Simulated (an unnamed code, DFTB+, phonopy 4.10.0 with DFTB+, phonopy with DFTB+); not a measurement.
# GeCl2 (P-6m2): a ladder of cost for phonons, part 4 of 4

Wanted: phonons of GeCl2 (P-6m2) from tight binding beside DFT, with their cost.

unnamed code; DFT PBEsol, scalar-relativistic, plane waves, PAW (first level; the others are named where they enter).

So far, highest frequency (cm⁻¹): step 6 (linear response in the unnamed code, PBEsol) 285; step 9 (force constants by phonopy, DFTB+ GFN1-xTB) 264.

The structure was built from a prototype and need not be the compound's stable phase.

### 13. Force constants by phonopy, DFTB+ GFN1-xTB (own cell)

Level of this step: GFN1-xTB tight binding, periodic (phonopy 4.10.0 with DFTB+).

File phonons.py:

```python
import numpy as np
import phonopy

ph = phonopy.load('phonopy_disp.yaml', produce_fc=False, is_nac=False)
f = np.load('forces.npy')
ph.forces = f - f.mean(axis=1, keepdims=True)
ph.produce_force_constants()
ph.symmetrize_force_constants()
ph.run_mesh([3, 3, 2], is_gamma_center=True)
m = ph.get_mesh_dict()
for q, w, x in zip(m['qpoints'], m['weights'], m['frequencies']):
    print('q', np.round(q, 4), 'weight', w, 'THz', np.round(x, 3))
ph.run_mesh([15, 15, 15], is_gamma_center=True)
ph.run_thermal_properties(temperatures=[100, 300], cutoff_frequency=0.05)
for t, F, S, C in zip(*ph.thermal_properties.thermal_properties):
    print(f'T {t:.0f} K  F {F:.3f} kJ/mol  S {S:.3f} J/K/mol  Cv {C:.3f} J/K/mol')
```

Started as:

```console
> python phonons.py
```

Log:

```text
<dir> DeprecationWarning: get_mesh_dict() is deprecated. Use the mesh property to access the Mesh result object; its qpoints, weights, frequencies, eigenvectors, and group_velocities attributes replace the dict keys.
  m = ph.get_mesh_dict()
q [0. 0. 0.] weight 1 THz [-2.094 -2.094 -0.     0.     0.     5.359  5.955  5.955 10.412]
q [0.3333 0.     0.    ] weight 6 THz [-4.735 -2.873  1.775  3.126  3.739  5.793  6.242  7.569  8.508]
q [0.3333 0.3333 0.    ] weight 2 THz [-5.796 -2.819  2.962  3.005  3.983  5.617  6.3    7.33   8.171]
q [ 0.   0.  -0.5] weight 1 THz [-1.969 -1.969  3.318  3.318  4.902  4.902  5.897  8.356  8.891]
q [ 0.3333  0.     -0.5   ] weight 6 THz [-3.612 -2.904  2.209  2.798  3.899  4.083  5.37   8.248  8.82 ]
q [ 0.3333  0.3333 -0.5   ] weight 2 THz [-4.505 -3.871  2.544  2.647  3.393  5.296  6.29   6.76   8.637]
T 100 K  F 6.073 kJ/mol  S 28.304 J/K/mol  Cv 36.889 J/K/mol
T 300 K  F -5.493 kJ/mol  S 81.071 J/K/mol  Cv 55.209 J/K/mol
```

Numbers from this step:

| Quantity | Value |
| --- | --- |
| share of modes beyond 3i cm⁻¹ on the dense interpolated mesh | 0.2143 |
| lowest frequency on the path | -193.3 cm⁻¹ |
| highest optical zone-centre mode (no LO-TO term) | 347.3 cm⁻¹ |
| lowest optical zone-centre mode | -69.86 cm⁻¹ |
| lowest mode on the q mesh (acoustic ones at the zone centre apart) | -193.3 cm⁻¹ |

No LO-TO term; unit eigenvectors of the mass-weighted matrix. The modes at Γ (shares of kinetic energy by element, %) (negative means imaginary):

```
mode  frequency (cm⁻¹)  Ge %  Cl %
   1             -69.9    49    51
   2             -69.9    49    51
   3               0.0    51    49
   4               0.0    51    49
   5               0.0    51    49
   6             178.8    49    51
   7             198.6     0   100
   8             198.6     0   100
   9             347.3     0   100
```

Displacements in mode 1 (-69.9 cm⁻¹), the largest set to 1:
```
Ge1  0.98 -0.63  0.00
Cl2 -1.00  0.65  0.00
Cl3 -1.00  0.65  0.00
```

Displacements in mode 9 (347.3 cm⁻¹), the largest set to 1:
```
Ge1  0.00  0.00  0.00
Cl2  0.00  0.00  1.00
Cl3  0.00  0.00 -1.00
```

Frequencies (cm⁻¹) at each irreducible wavevector; negative means imaginary. Frequencies by wavevector:

```
     q (fractions)  star  mode 1  mode 2  mode 3  mode 4  mode 5  mode 6  mode 7  mode 8  mode 9
             0 0 0     1  -69.86  -69.86       0       0       0   178.8   198.6   198.6   347.3
        0.3333 0 0     6  -157.9  -95.85   59.21   104.3   124.7   193.2   208.2   252.5   283.8
   0.3333 0.3333 0     2  -193.3  -94.04   98.81   100.2   132.8   187.3   210.1   244.5   272.6
          0 0 -0.5     1  -65.67  -65.67   110.7   110.7   163.5   163.5   196.7   278.7   296.6
     0.3333 0 -0.5     6  -120.5  -96.86   73.68   93.33   130.1   136.2   179.1   275.1   294.2
0.3333 0.3333 -0.5     2  -150.3  -129.1   84.84   88.28   113.2   176.7   209.8   225.5   288.1
```

Phonopy, no LO-TO term. The phonon branches at the labelled points (cm⁻¹):

```
    point  branch 1  branch 2  branch 3  branch 4  branch 5  branch 6  branch 7  branch 8  branch 9
        Γ       -70       -70         0         0         0       179       199       199       347
  halfway      -112       -76        43        80       113       179       195       242       303
        M      -189      -118        71       127       128       192       204       264       282
  halfway      -191      -103        78       116       131       190       206       265       268
        K      -193       -94        99       100       133       187       210       244       273
  halfway      -136       -68        39        91       120       193       195       248       290
        Γ       -70       -70         0         0         0       179       199       199       347
  halfway       -66       -66        66        66       138       186       186       217       335
        A       -66       -66       111       111       164       164       197       279       297
  halfway       -81       -78        59        95       112       152       174       288       298
        L      -135      -118        94        96       131       150       184       254       282
  halfway      -144      -122        83        97       119       160       200       243       286
        H      -150      -129        85        88       113       177       210       226       288
  halfway      -110       -85        63        91       121       142       181       282       299
        A       -66       -66       111       111       164       164       197       279       297
jump to L      -135      -118        94        96       131       150       184       254       282
  halfway      -167      -118        83       112       128       181       189       267       276
        M      -189      -118        71       127       128       192       204       264       282
jump to H      -150      -129        85        88       113       177       210       226       288
  halfway      -174      -113        92        93       123       192       200       236       282
        K      -193       -94        99       100       133       187       210       244       273
```

The phonon branches as a text plot (rows in cm⁻¹):

```
    336 |***                ******
    314 |   *              *      *
    291 |    *****        *        ***********************  ****
    268 |      ***********        *     **        **      ***   *
    246 |   ***     **** ***              ****   *       *     **
    223 | **           **   **   *            ***            **
    201 |************** ********* ***       *******     *  ******
    178 |           ****   *   * **  *******  ***  ***** *** ** *
    156 |** *                 *  * ** *   ****   *   * ****
    133 |  *  ************   *      *  ******     ***  * ****  **
    111 |   ****  ***********     ******     *****  ***** ** **
     88 |  * *     *****  *     *    *****************   *** ****
     66 |   * *****     *  * *   *     **         ****      *
     43 | ****           *****  *    **
     21 |***                ****
     -2 |*                    *                       *
    -24 | *                  *        *
    -47 |                     *     *                  *
    -69 |****            **************              ****
    -92 |    **    ******              **          **           *
   -114 |      ****        *           *******   ** *    **** **
   -137 |    *            *              ***********     *   *
   -160 |     *          *                    ***         *  **
   -182 |      **********                                  **  **
         Γ       M   K         Γ   A       L   H        A|L M|H K
```

The phonon density of states has structure finer than the step of the table below, so its rows give means over 20 cm⁻¹, whole bins alone (the curve runs from -203 to 368 cm⁻¹). Peaks (cm⁻¹: height): Cl -113.3: 0.0133, 80.5: 0.0173, 127.2: 0.0268, 191.8: 0.0644, 281.6: 0.0368; Ge -113.3: 0.0109, -66.6: 0.0121, 80.5: 0.0239, 98.5: 0.0250, 127.2: 0.0305.

Phonopy on the run's constants, 17x17x9 mesh, Gaussian sigma 4.1 cm-1. Phonon density of states against wavenumber; means over each step; values in 1/cm⁻¹/cell:

```
wavenumber (cm⁻¹)       Cl       Ge
             -180  0.00572  0.00402
             -160  0.00623  0.00490
             -140  0.00574  0.00479
             -120  0.00928  0.00727
             -100   0.0104  0.00915
              -80  0.00602  0.00641
              -60  0.00461  0.00737
              -40   8.5e-4  0.00110
              -20   2.3e-4   7.8e-4
                0   1.0e-4   3.8e-4
               20  0.00103  0.00247
               40  0.00244  0.00447
               60  0.00783   0.0141
               80   0.0148   0.0219
              100   0.0128   0.0219
              120   0.0155   0.0204
              140   0.0115  0.00918
              160   0.0138  0.00444
              180   0.0344  0.00221
              200   0.0350   6.7e-4
              220  0.00438   3.5e-4
              240   0.0106   6.0e-4
              260   0.0307   4.5e-4
              280   0.0330   1.2e-4
              300   0.0152   1.9e-5
              320  0.00530   2.9e-6
              340  0.00184        0
```

The thermal lines of the log leave the imaginary modes out and are not taken as results.

The top of the spectrum, reached at another wavevector, goes from 285 cm⁻¹ in the first level to 347 cm⁻¹, in a cell 14.0 % smaller, which alone would push it that way.

### 14. Side by side: unnamed-code PBEsol and DFTB+ GFN1-xTB (own cell)

Modes are paired by rank here, not by symmetry.

Worked out from the results:

```
root-mean-square difference : 64.98 cm⁻¹
largest difference          : 152.2 cm⁻¹
```

The 12 of 51 modes that differ most. Frequencies side by side:

```
q (reciprocal lattice)  mode  unnamed PBEsol (cm⁻¹)  DFTB+ GFN1-xTB (own cell) (cm⁻¹)
                 0 0 0     4                 82.32                            -69.86
                 0 0 0     5                 82.32                            -69.86
                 0 0 0     7                 103.3                             198.6
                 0 0 0     9                 266.1                             347.3
              0 0 -0.5     3                 12.68                             110.7
              0 0 -0.5     5                 82.15                             163.5
              0 0 -0.5     7                 103.6                             196.7
            0 0.3333 0     1                -43.62                            -157.9
            0 0.3333 0     2                  12.6                            -95.85
         0 0.3333 -0.5     2                 18.95                            -96.86
       0.3333 0.3333 0     1                -116.6                            -193.3
    0.3333 0.3333 -0.5     2                -42.99                            -129.1
```

Differences on the mesh leave out the acoustic modes at Γ and count each listed wavevector once.

The largest difference on the solved modes is 152.2 cm⁻¹, 53 % of the first level's highest frequency, between 82 and 70i cm⁻¹ as paired by rank.

### 15. Relaxing the atoms, DFTB+ GFN2-xTB

The cell is kept, and the atoms are brought to rest at this level, so that the force constants belong to its own geometry. Extended tight binding keeps a minimal basis and fitted matrix elements, to save cost against DFT; its parameters were fitted to molecules.

This step: GFN2-xTB tight binding, periodic (DFTB+ 25.1).

File relax.py:

```python
import os
import numpy as np
from ase.io import read, write
from ase.units import Rydberg
from ase.calculators.dftb import Dftb
from ase.constraints import FixSymmetry
from ase.optimize import BFGS

def calculator(label):
    return Dftb(label=label, directory=label, kpts={'size': (6, 6, 4), 'gamma': True}, Hamiltonian_='xTB', Hamiltonian_Method='GFN2-xTB', Hamiltonian_SCCTolerance=1e-8, Hamiltonian_MaxSCCIterations=200, Hamiltonian_Filling='Fermi { Temperature [K] = 300 }', Hamiltonian_Mixer='Broyden { MixingParameter = 0.1 }')

atoms = read('POSCAR')
atoms.set_constraint(FixSymmetry(atoms))
atoms.calc = calculator('relax')
opt = BFGS(atoms, trajectory='relax.traj')
if not opt.run(fmax=0.002, steps=60):
    raise RuntimeError('relaxation not converged')
print('cell', atoms.cell.cellpar().round(4), 'volume per atom', round(atoms.get_volume() / len(atoms), 4))
atoms.set_constraint()
if not os.environ.get('OMPI_COMM_WORLD_RANK', '0').strip('0'):
    write('POSCAR_relaxed', atoms, format='vasp', direct=True, parallel=False)
```

File POSCAR:

```
Ge Cl
 1.0000000000000000
     3.7024191431519027    0.0000000000000000    0.0000000000000000
    -1.8512095715759513    3.2063890334273615    0.0000000000000000
     0.0000000000000000    0.0000000000000000    7.3641415332314724
 Ge  Cl 
   1   2
Direct
  0.0000000000000000 -0.0000000000000000 -0.0000000000000000
  0.3333333333333333  0.6666666666666666  0.2215512605207726
  0.3333333333333333  0.6666666666666666  0.7784487394792274
```

Started as:

```console
> OMP_NUM_THREADS=2 python relax.py
```

Log:

```text
Note: The following floating-point exceptions are signalling: IEEE_INVALID_FLAG IEEE_DIVIDE_BY_ZERO IEEE_OVERFLOW_FLAG IEEE_UNDERFLOW_FLAG IEEE_DENORMAL
ERROR STOP
      [clock times left out]
Step          Energy          fmax
BFGS:    0     -308.070645        4.245937
BFGS:    1     -308.603652        4.244589
BFGS:    2     -310.583284        5.433637
BFGS:    3     -312.915132        5.282357
BFGS:    4     -314.826378        4.017094
BFGS:    5     -315.889934        0.611285
ase.calculators.calculator.CalculationFailed: Calculator "dftb" failed with command "dftb+ > relax.out" failed in <dir> with error code 1
```

The run stopped without converging: “ase.calculators.calculator.CalculationFailed”.

The self-consistent cycle didn't settle within its iterations, so this level gives no phonons.

### 16. All levels side by side

Results are set side by side.

The reference's highest value is that of its solved modes. Ladder, by row:

```
                    level  volume (Å³/atom)  highest (cm⁻¹)  mean of the real modes (cm⁻¹)  deepest imaginary point, path included (cm⁻¹; 0: none)  zero-point energy (eV/cell)  CPU time (s)
           unnamed PBEsol             29.14           284.9                          137.3                                                  -116.6                            –         301.1
           DFTB+ GFN1-xTB             29.14           264.1                          125.3                                                  -217.4                            –             –
DFTB+ GFN1-xTB (own cell)             25.06           347.3                          169.5                                                  -193.3                            –             –
```

The highest mode spans 264.1 to 347.3 cm⁻¹ over the rows.

### 17. What came out

| Quantity | Value |
| --- | --- |
| space group after relaxation | P-6m2 |
| volume per atom | 29.1 Å³ |
| gap on the k-mesh | 2.64 eV |
| highest optical zone-centre mode (no LO-TO term) (first level) | 266.1 cm⁻¹ |
| lowest mode on the q mesh (acoustic ones at the zone centre apart) (first level) | -116.6 cm⁻¹ |
| highest frequency, unnamed-code PBEsol | 284.9 cm⁻¹ |
| highest frequency, DFTB+ GFN1-xTB | 264.1 cm⁻¹ |
| highest frequency, DFTB+ GFN1-xTB (own cell) | 347.3 cm⁻¹ |

**Reading.** In the first level's cell, DFTB+ GFN1-xTB misses unnamed-code PBEsol by 26 % of its highest frequency (root mean square). Each in its own relaxed cell, DFTB+ GFN1-xTB misses unnamed-code PBEsol by 23 % of its highest frequency (root mean square). With unnamed-code PBEsol, GeCl2 is unstable, with a mode at 117i cm⁻¹, and its spectrum reaches 285 cm⁻¹. Imaginary modes count as negative numbers here; near zero a small change of the force constants moves a frequency far, so these shares overstate differences in soft modes and another measure could rank the levels otherwise. Where modes are paired by rank, a crossing of modes can hide larger changes than these shares show. No phonons were obtained from DFTB+ GFN2-xTB. No LO-TO term was added to the displaced-cell results, so polar modes near Γ lack their splitting. Fitted and semiempirical models are trusted only near the systems that they were fitted to. These are harmonic frequencies at zero temperature: anharmonic shifts and linewidths and thermal expansion are left out. The structure is a hypothetical one, built on a prototype.

[Host names and launcher messages were left out of these logs when they were recorded.]

[Logs are printed without paths, hosts, clocks, repeated set-up lines and the standing remarks that a program may print on its own settings, such as how far it seeks lower states.]

[Hosts, paths, dates, database ids (printed as entryN), source tags and the programs' standing remarks are cut or masked in the printed files.]
